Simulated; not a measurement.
## The bismuthene bilayer (AB) under a gate

Aim: charge, voltage and capacitance of the bismuthene bilayer (AB) in a field-effect set-up.

Program: an electronic-structure code. Level of theory: plane-wave DFT, PBE-D3(BJ), built-in PAW. Results are calculated unless marked as measured.

## Step 1: Starting point

The cell holds 4 atoms: 4 Bi. Cell: a = 4.340 Å, b = 4.340 Å, c = 43.980 Å, α = 90.0°, β = 90.0°, γ = 120.0°. Regions: layer 1: bismuthene, 2 atoms (2 Bi); layer 2: bismuthene, 2 atoms (2 Bi). Vacuum lies along c.

## Step 2: Relaxing the slab

The starting cell is a guess, so the in-plane lattice and the atoms are relaxed first, with the slab cut off from its images along the normal.

input.yaml reads:

```yaml
crystal:
  lattice:
    - [4.34, 0.0, 0.0]
    - [-2.17, 3.7585502524, 0.0]
    - [0.0, 0.0, 43.9800000012]
  atoms:
    - { symbol: Bi, position: [0.6666666667, 0.3333333333, 0.4263301501] }
    - { symbol: Bi, position: [0.3333333333, 0.6666666667, 0.465893588] }
    - { symbol: Bi, position: [0.0, 0.0, 0.534106412] }
    - { symbol: Bi, position: [0.6666666667, 0.3333333333, 0.5736698499] }
  periodic: [true, true, false]
kpoints:
  mp_grid: { grid: [12, 12, 1] }
hamiltonian:
  xc: pbe
  dispersion: d3bj
scf:
  occupations: { method: fermi_dirac, width: 0.05 }
  convergence: { dr2_threshold: 1.0e-09 }
relax:
  f_tol: 0.004
  max_steps: 90
  cell: {}
output:
  write_potential: true
  write_density: true
  volumetric_format: npy
```

Command:

```
> dft run input.yaml --threads 4 --pin off --max-ram 12288MiB --backend cpu --events-out ev --progress --plain --runs-dir out
```

Numbers of over 12 decimals in the logs are rounded to 6 here.

Output:

```text
Warning: relax.cell: scf.convergence.dr2_threshold = 1e-9 eV is looser than the 1.47280610848e-10 eV advised for a relaxation that steers and ends on the stress (1e-10 eV for each atom of the cell: 4, times the square of relax.cell.stress_2d_tol = 0.05 N/m over 16.5 Å (the atoms' height at the walk's start and 5 Å past either face), 3.034e-2 GPa, over a crystal's default 0.05). What an SCF threshold leaves in a stress goes as its square root, and in the free energy as the threshold itself, and one threshold admits the most on a small cell: [figures from the program's tests cut] Set scf.convergence.dr2_threshold to 1.47280610848e-10 eV or tighter. [rest of the remark cut]
Engine: dft, aarch64-unknown-linux-gnu
Pseudopotentials: kind: paw
Pseudopotential: Bi, paw, valence charge 15, recommended cutoff 420 eV (normal), Bi.paw
Functional definition: PBE
  parameter kappa = 0.804
  parameter beta = 0.066725
  exchange = pbe_x(kappa = kappa, mu = beta*pi^2/3)
  correlation = pbe_c(beta = beta)
Crystal: 4 atoms, lattice volume = 717.407 Å³
Basis set: ecut = 420 eV, 14097 PW (Γ), exchange–correlation on 60×60×600 points (8 copies of the dense FFT grid, shifted against one another)
Bands: 36, of which v1, the nominal top of the filled ones, is band 30 counted from 1 (29 counted from 0)
Symmetry: 12 space group operations
Space group: P-3m1 (ITA 164), of the structure as read, at distance tolerance 9.0e-5 Å
k-points: 19 of 144
Non-local potential: Bi, projectors of the file, l = 0: 2, l = 1: 2, l = 2: 2, l = 3: 2
PAW form: soft (Blöchl's): semilocal exchange-correlation on the pseudo side does not see the compensation charge
PAW one-centre angular grid: Bi, 590 points (default); XC on 64 Gauss nodes
Initial density: superposition of atomic densities (neutral atoms: chi_scale 0, normalization atom), corrected by the library's trained network
Initial wavefunctions: pseudopotential atomic-orbital guess
Functional: x = pbe(κ = 0.804, μ = 0.219515), c = pbe(β = 0.066725)
SCF iter   1: F=—  HF=-49587.099961 eV  |F-HF|=—  |Δ(HF+E_count)|=         —  Δρ=6.95e-4  dr2=1.05e-2  ethr=1.77e-3  ⟨swp⟩=15.9  Hψ=4740  notcnv=0
preconditioner: auto → LDOS  [insulator: Δε(μ)=0.216 eV  Ē_g=7.597 eV  σ=0.050 eV  W_gap=0.70  n_scr=78 (ndim 8)  ℏωp=6.2 eV  f_vac=0.754  D(μ)=0.16/eV (n_scr^D=2)  ε∞_Penn≈1.7  β→1.0]
SCF iter   2: F=—  HF=-49587.113183 eV  |F-HF|=—  |Δ(HF+E_count)|=   1.32e-2  Δρ=1.05e-3  dr2=1.02e-1  ethr=1.74e-5  ⟨swp⟩=3.8  Hψ=1811  notcnv=0  defer=7
SCF iter   3: F=—  HF=-49587.104143 eV  |F-HF|=—  |Δ(HF+E_count)|=   9.04e-3  Δρ=4.37e-4  dr2=1.62e-2  ethr=1.74e-5  ⟨swp⟩=3.4  Hψ=1511  notcnv=0  defer=7
SCF iter   4: F=—  HF=-49587.102512 eV  |F-HF|=—  |Δ(HF+E_count)|=   1.63e-3  Δρ=8.55e-5  dr2=4.07e-4  ethr=1.74e-5  ⟨swp⟩=2.2  Hψ=782  notcnv=0  defer=7
SCF iter   5: F=—  HF=-49587.102407 eV  |F-HF|=—  |Δ(HF+E_count)|=   1.05e-4  Δρ=2.01e-5  dr2=2.61e-5  ethr=6.78e-7  ⟨swp⟩=2.4  Hψ=1237  notcnv=0  defer=7
SCF iter   6: F=—  HF=-49587.102443 eV  |F-HF|=—  |Δ(HF+E_count)|=   3.61e-5  Δρ=9.84e-6  dr2=1.36e-6  ethr=4.34e-8  ⟨swp⟩=3.1  Hψ=1353  notcnv=0  defer=7
SCF iter   7: F=—  HF=-49587.102508 eV  |F-HF|=—  |Δ(HF+E_count)|=   6.53e-5  Δρ=2.48e-6  dr2=6.77e-8  ethr=2.27e-9  ⟨swp⟩=3.0  Hψ=1409  notcnv=0  defer=6
SCF iter   8: F=—  HF=-49587.102508 eV  |F-HF|=—  |Δ(HF+E_count)|=   1.14e-8  Δρ=1.12e-6  dr2=4.71e-8  ethr=1.13e-10  ⟨swp⟩=3.1  Hψ=1478  notcnv=0  defer=6
SCF iter   9: F=—  HF=-49587.102508 eV  |F-HF|=—  |Δ(HF+E_count)|=   3.52e-9  Δρ=4.43e-7  dr2=6.29e-9  ethr=7.85e-11  ⟨swp⟩=2.5  Hψ=1190  notcnv=0  defer=6
SCF iter  10: F=-49587.102508 eV  HF=-49587.102508 eV  |F-HF|=5.09e-11  |Δ(HF+E_count)|=  5.17e-10  Δρ=7.92e-8  dr2=1.43e-10  ethr=1.67e-12  ⟨swp⟩=10.7  Hψ=6089  notcnv=0
SCF 1 converged in 10 iterations: F = -49587.102508 eV  dr2 = 1.43e-10
  greatest PAW one-centre occupation: 0.987 electrons in one spin orbital (limit 2), on the Bi atom at site 2 (counted from 0), in its partial waves of l = 2
relax step   1: F+E_penalty+E_count = -49587.10250794 eV  Δ(F+E_penalty+E_count) = +0.000e0 eV  max|allowed force component| = 2.062e-1 eV/Å  Δτ_max = 0.0000 Å  P = -0.448 N/m  Ω = 717.407 Å³  fix = [c, alpha, beta]  reactions: c -0.000 N/m  (10 SCF iters, accepted)
Crystal: 4 atoms, lattice volume = 717.004 Å³
Basis set: ecut = 420 eV, 14073 PW (Γ), exchange–correlation on 60×60×600 points (8 copies of the dense FFT grid, shifted against one another)
Initial density: handed on by an earlier stage of this run
Initial wavefunctions: those handed on with the density
iter 1 solved again at ethr=1.33e-4 eV; its pass at ethr=3.10e-3 eV (dr2=7.98e-2 eV) is discarded
SCF iter   1: F=—  HF=-49587.160773 eV  |F-HF|=—  |Δ(HF+E_count)|=         —  Δρ=3.32e-3  dr2=8.17e-2  ethr=1.33e-4  ⟨swp⟩=2.6  Hψ=4476  notcnv=0
preconditioner: auto → LDOS  [insulator: Δε(μ)=0.288 eV  Ē_g=7.744 eV  σ=0.050 eV  W_gap=0.83  n_scr=78 (ndim 8)  ℏωp=6.2 eV  f_vac=0.765  D(μ)=0.31/eV (n_scr^D=2)  ε∞_Penn≈1.6  β→1.0]
SCF iter   2: F=—  HF=-49587.226662 eV  |F-HF|=—  |Δ(HF+E_count)|=   6.59e-2  Δρ=2.56e-3  dr2=6.40e-1  ethr=1.33e-4  ⟨swp⟩=5.7  Hψ=1570  notcnv=0  recentre
SCF iter   3: F=—  HF=-49587.161081 eV  |F-HF|=—  |Δ(HF+E_count)|=   6.56e-2  Δρ=1.91e-3  dr2=7.08e-2  ethr=1.33e-4  ⟨swp⟩=5.9  Hψ=1765  notcnv=0
SCF iter   4: F=—  HF=-49587.155213 eV  |F-HF|=—  |Δ(HF+E_count)|=   5.87e-3  Δρ=2.22e-4  dr2=1.64e-4  ethr=1.18e-4  ⟨swp⟩=2.7  Hψ=914  notcnv=0  defer=2
SCF iter   5: F=—  HF=-49587.155139 eV  |F-HF|=—  |Δ(HF+E_count)|=   7.38e-5  Δρ=3.46e-5  dr2=1.77e-5  ethr=2.74e-7  ⟨swp⟩=3.6  Hψ=1471  notcnv=0  defer=2
SCF iter   6: F=—  HF=-49587.155123 eV  |F-HF|=—  |Δ(HF+E_count)|=   1.60e-5  Δρ=1.43e-5  dr2=8.16e-7  ethr=2.96e-8  ⟨swp⟩=3.6  Hψ=1465  notcnv=0  defer=2
SCF iter   7: F=—  HF=-49587.155208 eV  |F-HF|=—  |Δ(HF+E_count)|=   8.55e-5  Δρ=2.73e-6  dr2=4.59e-8  ethr=1.36e-9  ⟨swp⟩=2.6  Hψ=1415  notcnv=0  defer=2
SCF iter   8: F=—  HF=-49587.155208 eV  |F-HF|=—  |Δ(HF+E_count)|=   1.23e-7  Δρ=8.03e-7  dr2=4.79e-9  ethr=7.64e-11  ⟨swp⟩=2.8  Hψ=1399  notcnv=0  defer=2
SCF iter   9: F=-49587.155208 eV  HF=-49587.155208 eV  |F-HF|=2.00e-9  |Δ(HF+E_count)|=   7.77e-9  Δρ=1.74e-7  dr2=1.99e-10  ethr=1.67e-12  ⟨swp⟩=12.3  Hψ=5826  notcnv=0
SCF 2 converged in 9 iterations: F = -49587.155208 eV  dr2 = 1.99e-10
[...]
SCF iter   5: F=—  HF=-49587.151769 eV  |F-HF|=—  |Δ(HF+E_count)|=   7.09e-5  Δρ=2.56e-5  dr2=4.20e-6  ethr=1.90e-7  ⟨swp⟩=3.7  Hψ=1480  notcnv=0  defer=6
SCF iter   6: F=—  HF=-49587.151826 eV  |F-HF|=—  |Δ(HF+E_count)|=   5.71e-5  Δρ=7.71e-6  dr2=7.91e-7  ethr=7.00e-9  ⟨swp⟩=2.9  Hψ=1385  notcnv=0  defer=6
SCF iter   7: F=—  HF=-49587.151826 eV  |F-HF|=—  |Δ(HF+E_count)|=   4.25e-8  Δρ=2.52e-6  dr2=4.53e-8  ethr=1.32e-9  ⟨swp⟩=3.0  Hψ=1460  notcnv=0  defer=6
SCF iter   8: F=—  HF=-49587.151826 eV  |F-HF|=—  |Δ(HF+E_count)|=   2.28e-8  Δρ=6.11e-7  dr2=2.04e-9  ethr=7.55e-11  ⟨swp⟩=3.3  Hψ=1534  notcnv=0  defer=6
SCF iter   9: F=-49587.151826 eV  HF=-49587.151826 eV  |F-HF|=9.90e-10  |Δ(HF+E_count)|=   8.01e-9  Δρ=1.30e-7  dr2=9.20e-11  ethr=1.67e-12  ⟨swp⟩=11.7  Hψ=5418  notcnv=0
SCF 3 converged in 9 iterations: F = -49587.151826 eV  dr2 = 9.20e-11
relax step   3: F+E_penalty+E_count = -49587.15182570 eV  Δ(F+E_penalty+E_count) = +3.383e-3 eV  max|allowed force component| = 1.426e-1 eV/Å  Δτ_max = 0.1729 Å  P = +0.997 N/m  Ω = 721.375 Å³  energy of the carried Pulay correction = -1.413e-4 eV  fix = [c, alpha, beta]  (9 SCF iters, rejected (line search))
[...]
relax step   4: F+E_penalty+E_count = -49587.17090168 eV  Δ(F+E_penalty+E_count) = -1.569e-2 eV  max|allowed force component| = 2.231e-2 eV/Å  Δτ_max = 0.0715 Å  P = +0.294 N/m  Ω = 724.494 Å³  energy of the carried Pulay correction = -2.518e-4 eV  fix = [c, alpha, beta]  reactions: c +0.000 N/m  (9 SCF iters, accepted)
[...]
relax step   5: F+E_penalty+E_count = -49587.16641160 eV  Δ(F+E_penalty+E_count) = +4.490e-3 eV  max|allowed force component| = 1.285e-1 eV/Å  Δτ_max = 0.1000 Å  P = -0.287 N/m  Ω = 743.349 Å³  energy of the carried Pulay correction = -9.099e-4 eV  fix = [c, alpha, beta]  (9 SCF iters, rejected (line search))
[...]
relax step   6: F+E_penalty+E_count = -49587.17342113 eV  Δ(F+E_penalty+E_count) = -2.519e-3 eV  max|allowed force component| = 1.049e-2 eV/Å  Δτ_max = 0.0344 Å  P = +0.053 N/m  Ω = 732.203 Å³  energy of the carried Pulay correction = -5.230e-4 eV  fix = [c, alpha, beta]  reactions: c +0.000 N/m  (8 SCF iters, accepted)
[...]
relax step   7: F+E_penalty+E_count = -49587.17345782 eV  Δ(F+E_penalty+E_count) = -3.669e-5 eV  max|allowed force component| = 1.501e-3 eV/Å  Δτ_max = 0.0071 Å  P = -0.005 N/m  Ω = 733.773 Å³  energy of the carried Pulay correction = -5.778e-4 eV  fix = [c, alpha, beta]  reactions: c -0.000 N/m  (7 SCF iters, accepted)
Initial wavefunctions: pseudopotential atomic-orbital guess (no wavefunctions were taken with the density)
iter 1 solved again at ethr=1.23e-7 eV; its pass at ethr=3.10e-3 eV (dr2=7.40e-5 eV) is discarded
SCF iter   1: F=—  HF=-49587.170653 eV  |F-HF|=—  |Δ(HF+E_count)|=         —  Δρ=6.84e-5  dr2=1.25e-6  ethr=1.23e-7  ⟨swp⟩=7.4  Hψ=7891  notcnv=0
preconditioner: auto → LDOS  [insulator: Δε(μ)=0.345 eV  Ē_g=7.741 eV  σ=0.050 eV  W_gap=0.89  n_scr=78 (ndim 8)  ℏωp=6.1 eV  f_vac=0.768  D(μ)=0.29/eV (n_scr^D=2)  ε∞_Penn≈1.6  β→1.0]
SCF iter   2: F=—  HF=-49587.174030 eV  |F-HF|=—  |Δ(HF+E_count)|=   3.38e-3  Δρ=4.00e-6  dr2=1.48e-6  ethr=2.08e-9  ⟨swp⟩=4.0  Hψ=1559  notcnv=0
SCF iter   3: F=—  HF=-49587.174030 eV  |F-HF|=—  |Δ(HF+E_count)|=   1.23e-7  Δρ=6.81e-6  dr2=4.09e-6  ethr=2.08e-9  ⟨swp⟩=3.6  Hψ=1501  notcnv=0  recentre
SCF iter   4: F=—  HF=-49587.174029 eV  |F-HF|=—  |Δ(HF+E_count)|=   4.98e-7  Δρ=2.20e-6  dr2=6.32e-7  ethr=2.08e-9  ⟨swp⟩=3.3  Hψ=1366  notcnv=0
SCF iter   5: F=—  HF=-49587.174028 eV  |F-HF|=—  |Δ(HF+E_count)|=   8.59e-7  Δρ=6.46e-7  dr2=1.19e-8  ethr=1.05e-9  ⟨swp⟩=2.2  Hψ=784  notcnv=0
SCF iter   6: F=-49587.174029 eV  HF=-49587.174029 eV  |F-HF|=1.66e-7  |Δ(HF+E_count)|=   7.48e-7  Δρ=1.51e-7  dr2=1.93e-10  ethr=1.67e-12  ⟨swp⟩=14.1  Hψ=6903  notcnv=0
SCF 8 converged in 6 iterations: F = -49587.174029 eV  dr2 = 1.93e-10
relax step   8: F+E_penalty+E_count = -49587.17402939 eV  Δ(F+E_penalty+E_count) = -5.716e-4 eV  max|allowed force component| = 1.520e-3 eV/Å  Δτ_max = 0.0000 Å  P = -0.007 N/m  Ω = 733.773 Å³  fix = [c, alpha, beta]  reactions: c -0.000 N/m  stress off target by 6.78e-3 N/m on what of the cell is left free  SCF on the basis re-selected at this cell (its energy is not comparable with the rows above)  (6 SCF iters)
basis re-selected at this cell: Δ(F+E_penalty+E_count) = -5.716e-4 eV, ΔP = -0.002 N/m vs the last step (what re-selecting the basis moved, of the pressure what is left beyond the Pulay correction that the steps carried, after the strain that the cell walked since its last selection, with what the two solves' SCF thresholds leave and, on support functions, any second-order correction that the steps lacked; it is no m [...]
WARN: The input density's exchange-correlation potential varies sharply where the density is thin. Do not read a vacuum level from v_tot or v_xc, or from such a field of the output density. On a cell that repeats whose density bears no net charge and no dipole along the vacuum's axis use v_es (v_loc + v_h of the components); under efield.dipole_correction with no amplitude use v_es + v_field, which holds any external [...]
SCF converged after 6 iterations
Free energy (F): -49587.174029 eV
Harris-Foulkes:  -49587.174029 eV  (|F-HF|=1.66e-7)
Internal energy: -49587.171246 eV  (E = F + TS)
E sigma→0 (E₀):  -49587.172638 eV
Entropy (-TS):   -0.002784 eV (-0.696 meV/atom)
Fermi energy:    -3.849627 eV
--- Per-component energies (eV) ---
  E_band       = -1255.137489
  E_kinetic    = 1209.571664
  E_local      = -169012.016371  (includes V_loc(G=0)·N_el)
  E_nonlocal   = 2237.171226
  E_hartree    = 83014.727083
  E_xc         = -603.514722
  E_vxc        = -574.843802  (∫ρ·V_xc dr)
  E_paw        = -42653.028172  (= ΣΔE_a)
  E_vpaw       = -1144.469610  (= ΣTr[D̂ρ^β])
  E_aug_tail   = -0.001740  (compensation charges beyond the density's cutoff)
  E_ewald      = 76221.210377
  E_disp       = -1.290591  (pairwise vdW)
  E_smearing   = -0.002784  (= −TS)
  E_closure    = 0.000000  (closes the sum)
  Σ components = -49587.174029   (vs F -49587.174029, Δ=0.00e0)
--- Forces (eV/Å), atoms counted from 1 ---
  atom   1  Bi    -0.00000000     0.00000000     0.00139733
  atom   2  Bi     0.00000000    -0.00000000    -0.00151964
  atom   3  Bi    -0.00000000     0.00000000     0.00151964
  atom   4  Bi     0.00000000    -0.00000000    -0.00139733
  max |Σ_I F_I| component: 4.63e-18 eV/Å
--- 2D stress c σ (N/m, compression-positive) ---
       -0.006784      -0.000000      -0.000000
       -0.000000      -0.006784       0.000000
       -0.000000       0.000000      -0.000000
  P = ½ c Tr σ = -0.0068 N/m
--- Band table (eV; the first three rows and the last of 19) ---
  k-point 0: bands = [... 26 lower, -4.6402, -4.3988, -4.3142, -4.3142, -4.0147, -2.2955, -2.2955, -2.0822, ... 2 higher]
  k-point 1: bands = [... 26 lower, -4.9715, -4.8387, -4.3963, -3.9594, -3.3680, -2.7448, -2.1768, -1.8231, ... 2 higher]
  k-point 2: bands = [... 26 lower, -5.2331, -5.1793, -4.6476, -4.3762, -3.2125, -2.4268, -1.9627, -1.8564, ... 2 higher]
  k-point 18: bands = [... 26 lower, -6.9020, -6.0853, -6.0853, -5.6718, -2.7740, -2.7740, -1.9408, -0.2823, ... 2 higher]
  the weakly bound empty levels are not read free of the cell's end (no_gap_told)
--- Relaxed structure (7 steps of the walk, 5 accepted, 1 SCFs on fresh bases) ---
  F+E_penalty+E_count = -49587.17402939 eV   max|allowed force component| = 1.520e-3 eV/Å   (the final SCF, on the basis selected at the relaxed cell)
  cell:  # Å, volume = 733.7729 Å³
    - [4.389225, 0, 0]
    - [-2.194613, 3.801181, 0]
    - [0, 0, 43.9800000012]
  atoms:
    - { symbol: Bi, position: [0.666667, 0.333333, 0.433075] }
    - { symbol: Bi, position: [0.333333, 0.666667, 0.471522] }
    - { symbol: Bi, position: [1.0943193270398932e-18, 1.1440497195315401e-17, 0.528478] }
    - { symbol: Bi, position: [0.666667, 0.333333, 0.566925] }
```

The job ended after 65 s (4 threads of Arm Neoverse V2, shared host; peak memory 1.3 GiB; 4.2 min of CPU time).

Relaxation path:

```tsv
step	energy less that of the first step (eV)	largest force component (eV/Å)	volume (Å³)
1	0.0000	0.2062	717.41
2	-0.0527	0.2200	717.00
3	-0.0493	0.1426	721.37
4	-0.0684	0.0223	724.49
5	-0.0639	0.1285	743.35
6	-0.0709	0.0105	732.20
7	-0.0709	0.0015	733.77
8*	-0.0715	0.0015	733.77
```

Relaxation steps marked * repeat the geometry before them on a plane-wave basis chosen anew for their cell, so energy and pressure can jump there. Relaxation steps 3, 5 were tried and not accepted.

Forces are held to the 12 operations that the run works with; a distortion that breaks them can't arise in this run.

```tsv
cell as run	before	after	change
a (Å)	4.340	4.389	+1.1 %
b (Å)	4.340	4.389	+1.1 %
```

The atoms that moved most (Å, along periodic axes as changes of fractional coordinates times the final cell, across vacuum about the mean position):

```tsv
atom	dx	dy	dz	length
Bi1	0.000	0.000	0.297	0.297
Bi4	0.000	0.000	-0.297	0.297
Bi3	0.000	0.000	-0.248	0.248
Bi2	0.000	0.000	0.248	0.248
```

Final coordinates:

```xyz
4
Lattice="4.3892 0.0000 0.0000 -2.1946 3.8012 0.0000 0.0000 0.0000 43.9800" Properties=species:S:1:pos:R:3
Bi    2.1946    1.2671   19.0467
Bi    0.0000    2.5341   20.7375
Bi    0.0000    0.0000   23.2425
Bi    2.1946    1.2671   24.9333
```

This step gave:

```
energy at zero smearing : -49587.1726 eV
```

The lattice constant a goes from 4.340 to 4.389 Å.

[end of part 1 of 3]

[Logs are printed without paths, hosts, clocks, repeated set-up lines and the standing remarks that a program may print on its own settings, such as how far it seeks lower states.]

[Hosts, paths, dates, database ids (printed as entryN), source tags and the programs' standing remarks are cut or masked in the printed files.]

[Maps of the electrostatic potential energy from the program leave out the sawtooth potential of an applied field or a dipole correction, so their vacuum need not be flat; planar profiles and work functions include it.]
